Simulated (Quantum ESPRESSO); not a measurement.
# SrTiO3(001), SrO on both faces: a series in the number of cells, part 13 of 16

Aim: how the results for SrTiO3(001), SrO on both faces change with the number of cells.

Quantum ESPRESSO 7.5; plane-wave DFT, PBE, GBRV ultrasoft pseudopotentials.

So far. Step 17 (Relaxing the ions, 3 cells): The relaxation lowers the energy by 22 meV an atom. Step 21 (Relaxation with pw.x, 4 cells): The relaxation lowers the energy by 17 meV an atom.

### Step 22. Self-consistent run, 4 cells

Contents of m3.f0.in:

```
&control
  prefix = 'm3.f0'
  outdir = './out'
  pseudo_dir = './pseudo'
  calculation = 'scf'
  tprnfor = .true.
  tefield = .true.
  dipfield = .true.
/
&system
  ibrav = 0
  nat = 22
  ntyp = 3
  ecutwfc = 40
  ecutrho = 200
  occupations = 'fixed'
  edir = 3
  emaxpos = 0.97
  eopreg = 0.04
  eamp = 0.0
  nbnd = 92
/
&electrons
  conv_thr = 1e-09
  mixing_beta = 0.4
  electron_maxstep = 120
  mixing_mode = 'plain'
/
ATOMIC_SPECIES
  Sr  87.6200  sr_pbe_v1.uspp.F.UPF
  O   15.9990  o_pbe_v1.2.uspp.F.UPF
  Ti  47.8670  ti_pbe_v1.4.uspp.F.UPF
CELL_PARAMETERS angstrom
  3.93683456500000 0.00000000000000 0.00000000000000
  0.00000000000000 3.93683456500000 0.00000000000000
  0.00000000000000 0.00000000000000 31.73448370162436
ATOMIC_POSITIONS crystal
  Sr  0.000000000000 0.000000000000 0.258337173200
  O   0.500000000000 0.500000000000 0.251259706200
  Ti  0.500000000000 0.500000000000 0.311623120000
  O   0.500000000000 0.000000000000 0.313104657000
  O   0.000000000000 0.500000000000 0.313104657000
  Sr  0.000000000000 0.000000000000 0.377640941700
  O   0.500000000000 0.500000000000 0.375868048300
  Ti  0.500000000000 0.500000000000 0.437608606800
  O   0.500000000000 0.000000000000 0.437876034000
  O   0.000000000000 0.500000000000 0.437876034000
  Sr  0.000000000000 0.000000000000 0.500000000000
  O   0.500000000000 0.500000000000 0.500000000000
  Ti  0.500000000000 0.500000000000 0.562391393200
  O   0.500000000000 0.000000000000 0.562123966000
  O   0.000000000000 0.500000000000 0.562123966000
  Sr  0.000000000000 0.000000000000 0.622359058300
  O   0.500000000000 0.500000000000 0.624131951700
  Ti  0.500000000000 0.500000000000 0.688376880000
  O   0.500000000000 0.000000000000 0.686895343000
  O   0.000000000000 0.500000000000 0.686895343000
  Sr  0.000000000000 0.000000000000 0.741662826800
  O   0.500000000000 0.500000000000 0.748740293800
K_POINTS automatic
  4 4 1 0 0 0
```

Started as:

```console
OMP_NUM_THREADS=1 mpirun -n 8 pw.x -nk 1 -in m3.f0.in > m3.f0.out
```

Log:

```text
[banner, memory and clock lines left out]
Program PWSCF v.7.5 starts
[...]
number of electrons       =       176.00
     number of Kohn-Sham states=           92
     kinetic-energy cutoff     =      40.0000  Ry
     charge density cutoff     =     200.0000  Ry
[...]
number of k points=    10
[...]
Dense  grid:   158529 G-vectors     FFT dimensions: (  36,  36, 270)
[...]
negative rho (up, down):  3.256E-01 0.000E+00
[...]
Starting wfcs are  157 randomized atomic wfcs
[...]
negative rho (up, down):  3.185E-01 0.000E+00
[...]
estimated scf accuracy    <     154.56493211 Ry
[...]
negative rho (up, down):  3.097E-01 0.000E+00
[...]
estimated scf accuracy    <   18748.23317169 Ry
[...]
negative rho (up, down):  3.094E-01 0.000E+00
[...]
estimated scf accuracy    <    3365.74243070 Ry
[...]
negative rho (up, down):  3.086E-01 0.000E+00
[...]
estimated scf accuracy    <   21855.01725980 Ry
[...]
negative rho (up, down):  3.108E-01 0.000E+00
[...]
estimated scf accuracy    <      31.12058434 Ry
[...]
negative rho (up, down):  3.121E-01 0.000E+00
[...]
estimated scf accuracy    <       8.91953846 Ry
[...]
negative rho (up, down):  3.186E-01 0.000E+00
[...]
estimated scf accuracy    <       6.94636425 Ry
[...]
negative rho (up, down):  3.221E-01 0.000E+00
[...]
estimated scf accuracy    <       2.28433938 Ry
[...]
negative rho (up, down):  3.241E-01 0.000E+00
[...]
estimated scf accuracy    <       0.97471909 Ry
[...]
negative rho (up, down):  3.269E-01 0.000E+00
[...]
estimated scf accuracy    <       0.66482168 Ry
[...]
negative rho (up, down):  3.296E-01 0.000E+00
[...]
estimated scf accuracy    <       0.51161073 Ry
[...]
negative rho (up, down):  3.291E-01 0.000E+00
[...]
estimated scf accuracy    <       0.24723246 Ry
[...]
negative rho (up, down):  3.275E-01 0.000E+00
[...]
estimated scf accuracy    <       0.08177473 Ry
[...]
negative rho (up, down):  3.274E-01 0.000E+00
[...]
estimated scf accuracy    <       0.03993579 Ry
[...]
negative rho (up, down):  3.278E-01 0.000E+00
[...]
estimated scf accuracy    <       0.01824299 Ry
[...]
negative rho (up, down):  3.278E-01 0.000E+00
[...]
estimated scf accuracy    <       0.00208766 Ry
[...]
negative rho (up, down):  3.288E-01 0.000E+00
[...]
estimated scf accuracy    <       0.00062518 Ry
[...]
negative rho (up, down):  3.304E-01 0.000E+00
[...]
estimated scf accuracy    <       0.00020050 Ry
[...]
negative rho (up, down):  3.309E-01 0.000E+00
[...]
estimated scf accuracy    <       0.00002960 Ry
[...]
negative rho (up, down):  3.309E-01 0.000E+00
[...]
estimated scf accuracy    <       0.00001380 Ry
[...]
negative rho (up, down):  3.309E-01 0.000E+00
[...]
estimated scf accuracy    <       0.00000172 Ry
[...]
negative rho (up, down):  3.309E-01 0.000E+00
[...]
estimated scf accuracy    <       0.00000090 Ry
[...]
negative rho (up, down):  3.309E-01 0.000E+00
[...]
estimated scf accuracy    <       0.00000022 Ry
[...]
negative rho (up, down):  3.309E-01 0.000E+00
[...]
estimated scf accuracy    <       0.00000015 Ry
[...]
negative rho (up, down):  3.309E-01 0.000E+00
[...]
estimated scf accuracy    <       0.00000006 Ry
[...]
negative rho (up, down):  3.309E-01 0.000E+00
[...]
estimated scf accuracy    <       0.00000001 Ry
[...]
negative rho (up, down):  3.309E-01 0.000E+00
[...]
Total length         57.5707 bohr
[...]
estimated scf accuracy    <          1.2E-09 Ry
[...]
negative rho (up, down):  3.309E-01 0.000E+00
[...]
Computed dipole along edir(3) :
        Dipole               -0.0001 Ry au,         -0.0002 Debye
        Dipole field         -0.0000 Ry au,
        Potential amp.        0.0000 Ry
        Total length         57.5707 bohr
[...]
highest occupied, lowest unoccupied level (ev):     3.8724    5.5895
!    total energy              =   -1250.68607805 Ry
     estimated scf accuracy    <          5.1E-10 Ry
[...]
one-electron contribution =  -15138.34517616 Ry
     hartree contribution      =    7627.80101248 Ry
     xc contribution           =    -259.29280497 Ry
     ewald contribution        =    6519.15089059 Ry
     electric field correction =       0.00000000 Ry
     convergence has been achieved in  28 iterations
     negative rho (up, down):  3.309E-01 0.000E+00
[...]
Total force =     0.000031     Total SCF correction =     0.000069
[...]
```

Run time: 6.1 min. Hardware: 8 MPI ranks of Arm Neoverse N1, shared host; peak memory 1.5 GiB; 49 min of CPU time.

Read from the output:

- dipole along the normal: -4.16e-5 e·Å
- valence top, on the run's zero: 3.872 eV
- conduction bottom, on the run's zero: 5.589 eV
- gap by band count: 1.717 eV

### Step 23. Self-consistent run, 4 cells: field 0.1 V/Å

m3.f1.in, as its differences from the input of step 22:

```diff
@@ -1,3 +1,3 @@
 &control
-  prefix = 'm3.f0'
+  prefix = 'm3.f1'
   outdir = './out'
@@ -19,3 +19,3 @@
   eopreg = 0.04
-  eamp = 0.0
+  eamp = 0.00194469
   nbnd = 92
@@ -27,2 +27,3 @@
   mixing_mode = 'plain'
+  startingpot = 'file'
 /
```

Started as:

```console
cp -r out/m3.f0.save out/m3.f1.save
OMP_NUM_THREADS=1 mpirun -n 8 pw.x -nk 1 -in m3.f1.in > m3.f1.out
```

Log:

```text
[banner, memory and clock lines left out]
Program PWSCF v.7.5 starts
[...]
number of electrons       =       176.00
     number of Kohn-Sham states=           92
     kinetic-energy cutoff     =      40.0000  Ry
     charge density cutoff     =     200.0000  Ry
[...]
number of k points=    10
[...]
Dense  grid:   158529 G-vectors     FFT dimensions: (  36,  36, 270)
[...]
The initial density is read from file :
[...]
negative rho (up, down):  3.309E-01 0.000E+00
[...]
Starting wfcs are  157 randomized atomic wfcs
[...]
negative rho (up, down):  3.309E-01 0.000E+00
[...]
estimated scf accuracy    <       0.01591112 Ry
[...]
negative rho (up, down):  3.309E-01 0.000E+00
[...]
estimated scf accuracy    <       0.04085694 Ry
[...]
negative rho (up, down):  3.309E-01 0.000E+00
[...]
estimated scf accuracy    <       0.00014724 Ry
[...]
negative rho (up, down):  3.309E-01 0.000E+00
[...]
estimated scf accuracy    <       0.00001110 Ry
[...]
negative rho (up, down):  3.309E-01 0.000E+00
[...]
estimated scf accuracy    <       0.00000229 Ry
[...]
negative rho (up, down):  3.309E-01 0.000E+00
[...]
estimated scf accuracy    <       0.00000020 Ry
[...]
negative rho (up, down):  3.309E-01 0.000E+00
[...]
estimated scf accuracy    <       0.00000013 Ry
[...]
negative rho (up, down):  3.309E-01 0.000E+00
[...]
estimated scf accuracy    <       0.00000003 Ry
[...]
negative rho (up, down):  3.309E-01 0.000E+00
[...]
estimated scf accuracy    <          2.5E-09 Ry
[...]
negative rho (up, down):  3.309E-01 0.000E+00
[...]
Computed dipole along edir(3) :
        Dipole                0.2496 Ry au,          0.6343 Debye
        Dipole field          0.0009 Ry au,
        E field amplitude [Ha a.u.]:  1.9447E-03
        Potential amp.        0.1151 Ry
        Total length         57.5707 bohr
[...]
highest occupied, lowest unoccupied level (ev):     3.9053    5.5097
!    total energy              =   -1250.68656310 Ry
     estimated scf accuracy    <          9.0E-10 Ry
[...]
one-electron contribution =  -15138.33523064 Ry
     hartree contribution      =    7627.79125013 Ry
     xc contribution           =    -259.29273836 Ry
     ewald contribution        =    6519.15089059 Ry
     electric field correction =      -0.00073482 Ry
     convergence has been achieved in  10 iterations
     negative rho (up, down):  3.309E-01 0.000E+00
[...]
Total force =     0.012786     Total SCF correction =     0.000127
[...]
```

Wall time 2.2 min (8 MPI ranks); peak memory 1.4 GiB; 18 min of CPU time.

Read from the output:

- free energy: -17016.4576 eV
- dipole along the normal: 0.1321 e·Å
- valence top, on the run's zero: 3.905 eV
- conduction bottom, on the run's zero: 5.510 eV
- gap by band count: 1.604 eV

### Step 24. Relaxing the ions, 4 cells: field 0.1 V/Å

m3.r1.in, as its differences from the input of step 23:

```diff
@@ -1,9 +1,11 @@
 &control
-  prefix = 'm3.f1'
+  prefix = 'm3.r1'
   outdir = './out'
   pseudo_dir = './pseudo'
-  calculation = 'scf'
-  tprnfor = .true.
+  nstep = 90
+  forc_conv_thr = 6e-05
+  calculation = 'relax'
   tefield = .true.
   dipfield = .true.
+  etot_conv_thr = 1e-07
 /
@@ -20,10 +22,9 @@
   eamp = 0.00194469
-  nbnd = 92
 /
 &electrons
-  conv_thr = 1e-09
+  conv_thr = 1e-10
   mixing_beta = 0.4
   electron_maxstep = 120
-  mixing_mode = 'plain'
-  startingpot = 'file'
+/
+&ions
 /
```

Started as:

```console
OMP_NUM_THREADS=1 mpirun -n 8 pw.x -nk 1 -in m3.r1.in > m3.r1.out
```

Log:

```text
[banner, memory and clock lines left out]
Program PWSCF v.7.5 starts
[...]
number of electrons       =       176.00
     number of Kohn-Sham states=           88
     kinetic-energy cutoff     =      40.0000  Ry
     charge density cutoff     =     200.0000  Ry
[...]
number of k points=    10
[...]
Dense  grid:   158529 G-vectors     FFT dimensions: (  36,  36, 270)
[...]
negative rho (up, down):  3.256E-01 0.000E+00
[...]
Starting wfcs are  157 randomized atomic wfcs
[...]
negative rho (up, down):  3.193E-01 0.000E+00
[...]
estimated scf accuracy    <     137.59162100 Ry
[...]
negative rho (up, down):  3.140E-01 0.000E+00
[...]
estimated scf accuracy    <   76053.44253940 Ry
[...]
negative rho (up, down):  3.108E-01 0.000E+00
[...]
estimated scf accuracy    <   18496.72954328 Ry
[...]
negative rho (up, down):  3.112E-01 0.000E+00
[...]
estimated scf accuracy    <    8419.52239399 Ry
[...]
negative rho (up, down):  3.121E-01 0.000E+00
[...]
estimated scf accuracy    <     597.77831412 Ry
[...]
negative rho (up, down):  3.133E-01 0.000E+00
[...]
estimated scf accuracy    <      20.22007425 Ry
[...]
negative rho (up, down):  3.154E-01 0.000E+00
[...]
estimated scf accuracy    <       9.42146192 Ry
[...]
negative rho (up, down):  3.166E-01 0.000E+00
[...]
estimated scf accuracy    <       2.51427349 Ry
[...]
negative rho (up, down):  3.214E-01 0.000E+00
[...]
estimated scf accuracy    <       2.02377579 Ry
[...]
negative rho (up, down):  3.253E-01 0.000E+00
[...]
estimated scf accuracy    <      63.87243247 Ry
[...]
negative rho (up, down):  3.258E-01 0.000E+00
[...]
estimated scf accuracy    <      55.62527199 Ry
[...]
negative rho (up, down):  3.258E-01 0.000E+00
[...]
estimated scf accuracy    <      67.57478233 Ry
[...]
negative rho (up, down):  3.242E-01 0.000E+00
[...]
estimated scf accuracy    <      21.85793380 Ry
[...]
negative rho (up, down):  3.234E-01 0.000E+00
[...]
estimated scf accuracy    <       7.37081496 Ry
[...]
negative rho (up, down):  3.236E-01 0.000E+00
[...]
estimated scf accuracy    <      10.20933791 Ry
[...]
negative rho (up, down):  3.251E-01 0.000E+00
[...]
estimated scf accuracy    <       4.96223350 Ry
[...]
negative rho (up, down):  3.274E-01 0.000E+00
[...]
estimated scf accuracy    <       4.26687794 Ry
[...]
negative rho (up, down):  3.273E-01 0.000E+00
[...]
estimated scf accuracy    <       0.65406354 Ry
[...]
negative rho (up, down):  3.268E-01 0.000E+00
[...]
estimated scf accuracy    <       0.32506154 Ry
[...]
negative rho (up, down):  3.269E-01 0.000E+00
[...]
estimated scf accuracy    <       0.20542924 Ry
[...]
negative rho (up, down):  3.270E-01 0.000E+00
[...]
estimated scf accuracy    <       0.18240497 Ry
[...]
negative rho (up, down):  3.274E-01 0.000E+00
[...]
estimated scf accuracy    <       0.08876372 Ry
[...]
negative rho (up, down):  3.274E-01 0.000E+00
[...]
estimated scf accuracy    <       0.10826291 Ry
[...]
negative rho (up, down):  3.278E-01 0.000E+00
[...]
estimated scf accuracy    <       0.00356178 Ry
[...]
negative rho (up, down):  3.287E-01 0.000E+00
[...]
estimated scf accuracy    <       0.00143098 Ry
[...]
negative rho (up, down):  3.302E-01 0.000E+00
[...]
estimated scf accuracy    <       0.00068601 Ry
[...]
negative rho (up, down):  3.300E-01 0.000E+00
[...]
estimated scf accuracy    <       0.00032034 Ry
[...]
negative rho (up, down):  3.307E-01 0.000E+00
[...]
estimated scf accuracy    <       0.00003953 Ry
[...]
negative rho (up, down):  3.308E-01 0.000E+00
[...]
estimated scf accuracy    <       0.00000711 Ry
[...]
negative rho (up, down):  3.309E-01 0.000E+00
[...]
estimated scf accuracy    <       0.00000130 Ry
[...]
negative rho (up, down):  3.309E-01 0.000E+00
[...]
estimated scf accuracy    <       0.00000051 Ry
[...]
negative rho (up, down):  3.309E-01 0.000E+00
[...]
estimated scf accuracy    <       0.00000017 Ry
[...]
negative rho (up, down):  3.309E-01 0.000E+00
[...]
estimated scf accuracy    <       0.00000002 Ry
[...]
negative rho (up, down):  3.309E-01 0.000E+00
[...]
estimated scf accuracy    <          4.6E-09 Ry
[...]
negative rho (up, down):  3.309E-01 0.000E+00
[...]
estimated scf accuracy    <          7.5E-10 Ry
[...]
negative rho (up, down):  3.309E-01 0.000E+00
[...]
estimated scf accuracy    <          8.4E-10 Ry
[...]
negative rho (up, down):  3.309E-01 0.000E+00
[...]
estimated scf accuracy    <          1.1E-10 Ry
[...]
negative rho (up, down):  3.309E-01 0.000E+00
[...]
highest occupied level (ev):     3.9052
!    total energy              =   -1250.68656310 Ry
     estimated scf accuracy    <          5.4E-11 Ry
[...]
one-electron contribution =  -15138.33654997 Ry
     hartree contribution      =    7627.79255795 Ry
     xc contribution           =    -259.29272699 Ry
     ewald contribution        =    6519.15089059 Ry
     electric field correction =      -0.00073467 Ry
     convergence has been achieved in  38 iterations
     negative rho (up, down):  3.309E-01 0.000E+00
[...]
Total force =     0.012784     Total SCF correction =     0.000037
[...]
negative rho (up, down):  3.309E-01 0.000E+00
[...]
negative rho (up, down):  3.309E-01 0.000E+00
[...]
estimated scf accuracy    <       0.00014068 Ry
[...]
negative rho (up, down):  3.309E-01 0.000E+00
[...]
estimated scf accuracy    <       0.00023211 Ry
[...]
negative rho (up, down):  3.309E-01 0.000E+00
[...]
estimated scf accuracy    <       0.00000268 Ry
[...]
negative rho (up, down):  3.309E-01 0.000E+00
[...]
estimated scf accuracy    <       0.00000124 Ry
[...]
negative rho (up, down):  3.309E-01 0.000E+00
[...]
estimated scf accuracy    <       0.00000021 Ry
[...]
negative rho (up, down):  3.309E-01 0.000E+00
[...]
estimated scf accuracy    <       0.00000005 Ry
[...]
negative rho (up, down):  3.309E-01 0.000E+00
[...]
estimated scf accuracy    <       0.00000001 Ry
[...]
negative rho (up, down):  3.309E-01 0.000E+00
[...]
estimated scf accuracy    <          3.1E-09 Ry
[...]
negative rho (up, down):  3.309E-01 0.000E+00
[...]
estimated scf accuracy    <          4.4E-10 Ry
[...]
negative rho (up, down):  3.309E-01 0.000E+00
[...]
highest occupied level (ev):     3.8855
!    total energy              =   -1250.68665331 Ry
     estimated scf accuracy    <          8.4E-11 Ry
[...]
one-electron contribution =  -15138.32937138 Ry
     hartree contribution      =    7627.78948867 Ry
     xc contribution           =    -259.29282982 Ry
     ewald contribution        =    6519.14687125 Ry
     electric field correction =      -0.00081203 Ry
     convergence has been achieved in  10 iterations
     negative rho (up, down):  3.309E-01 0.000E+00
[...]
Total force =     0.001920     Total SCF correction =     0.000030
[...]
negative rho (up, down):  3.309E-01 0.000E+00
[...]
negative rho (up, down):  3.309E-01 0.000E+00
[...]
estimated scf accuracy    <       0.00000232 Ry
[...]
negative rho (up, down):  3.309E-01 0.000E+00
[...]
estimated scf accuracy    <       0.00000381 Ry
[...]
negative rho (up, down):  3.309E-01 0.000E+00
[...]
estimated scf accuracy    <       0.00000008 Ry
[...]
negative rho (up, down):  3.309E-01 0.000E+00
[...]
estimated scf accuracy    <       0.00000003 Ry
[...]
negative rho (up, down):  3.309E-01 0.000E+00
[...]
estimated scf accuracy    <          8.8E-09 Ry
[...]
negative rho (up, down):  3.309E-01 0.000E+00
[...]
estimated scf accuracy    <          6.9E-10 Ry
[...]
negative rho (up, down):  3.309E-01 0.000E+00
[...]
estimated scf accuracy    <          4.2E-10 Ry
[...]
negative rho (up, down):  3.309E-01 0.000E+00
[...]
estimated scf accuracy    <          1.2E-10 Ry
[...]
negative rho (up, down):  3.309E-01 0.000E+00
[...]
highest occupied level (ev):     3.8853
!    total energy              =   -1250.68665626 Ry
     estimated scf accuracy    <          9.9E-12 Ry
[...]
one-electron contribution =  -15138.31412057 Ry
     hartree contribution      =    7627.78163072 Ry
     xc contribution           =    -259.29282751 Ry
     ewald contribution        =    6519.13948224 Ry
     electric field correction =      -0.00082113 Ry
     convergence has been achieved in   9 iterations
     negative rho (up, down):  3.309E-01 0.000E+00
[...]
Total force =     0.001075     Total SCF correction =     0.000011
[...]
negative rho (up, down):  3.309E-01 0.000E+00
[...]
negative rho (up, down):  3.309E-01 0.000E+00
[...]
estimated scf accuracy    <       0.00000112 Ry
[...]
negative rho (up, down):  3.309E-01 0.000E+00
[...]
estimated scf accuracy    <       0.00000185 Ry
[...]
negative rho (up, down):  3.309E-01 0.000E+00
[...]
estimated scf accuracy    <       0.00000005 Ry
[...]
negative rho (up, down):  3.309E-01 0.000E+00
[...]
estimated scf accuracy    <       0.00000001 Ry
[...]
negative rho (up, down):  3.309E-01 0.000E+00
[...]
estimated scf accuracy    <          3.1E-09 Ry
[...]
negative rho (up, down):  3.309E-01 0.000E+00
[...]
estimated scf accuracy    <          4.2E-10 Ry
[...]
negative rho (up, down):  3.309E-01 0.000E+00
[...]
estimated scf accuracy    <          1.6E-10 Ry
[...]
negative rho (up, down):  3.309E-01 0.000E+00
[...]
estimated scf accuracy    <          1.8E-11 Ry
[...]
negative rho (up, down):  3.309E-01 0.000E+00
[...]
negative rho (up, down):  3.308E-01 0.000E+00
[...]
estimated scf accuracy    <          1.2E-11 Ry
[...]
negative rho (up, down):  3.308E-01 0.000E+00
[...]
estimated scf accuracy    <          6.0E-12 Ry
[...]
negative rho (up, down):  3.308E-01 0.000E+00
[...]
highest occupied level (ev):     3.8852
!    total energy              =   -1250.68665926 Ry
     estimated scf accuracy    <          3.9E-12 Ry
[...]
one-electron contribution =  -15138.21047324 Ry
     hartree contribution      =    7627.73022190 Ry
     xc contribution           =    -259.29272387 Ry
     ewald contribution        =    6519.08714083 Ry
     electric field correction =      -0.00082489 Ry
     convergence has been achieved in  10 iterations
     negative rho (up, down):  3.308E-01 0.000E+00
[...]
Total force =     0.000392     Total SCF correction =     0.000009
[...]
negative rho (up, down):  3.308E-01 0.000E+00
[...]
negative rho (up, down):  3.308E-01 0.000E+00
[...]
estimated scf accuracy    <       0.00000023 Ry
[...]
negative rho (up, down):  3.308E-01 0.000E+00
[...]
estimated scf accuracy    <       0.00000025 Ry
[...]
negative rho (up, down):  3.308E-01 0.000E+00
[...]
estimated scf accuracy    <       0.00000001 Ry
[...]
negative rho (up, down):  3.308E-01 0.000E+00
[...]
estimated scf accuracy    <          6.9E-09 Ry
[...]
negative rho (up, down):  3.308E-01 0.000E+00
[...]
Potential amp.        0.0937 Ry
        Total length         57.5707 bohr
[...]
estimated scf accuracy    <          9.8E-10 Ry
[...]
negative rho (up, down):  3.308E-01 0.000E+00
[...]
Computed dipole along edir(3) :
        Dipole                0.2987 Ry au,          0.7593 Debye
        Dipole field          0.0011 Ry au,
        E field amplitude [Ha a.u
```

It took 23 min on 8 MPI ranks; peak memory 1.5 GiB; 3.1 h of CPU time.

No atom moved by 0.005 Å in the relaxation.

Read from the output:

```
free energy                    : -17016.4589 eV
dipole along the normal        : 0.1583 e·Å
valence top, on the run's zero : 3.885 eV
```

(Part 13 of 16 ends here.)

[Logs are printed without paths, hosts, clocks, repeated set-up lines and the standing remarks that a program may print on its own settings, such as how far it seeks lower states.]

[Hosts, paths, dates, database ids (printed as entryN), source tags and the programs' standing remarks are cut or masked in the printed files.]

[Maps of the electrostatic potential energy from the unnamed code leave out the sawtooth potential of an applied field or a dipole correction, so their vacuum need not be flat; planar profiles and work functions include it.]
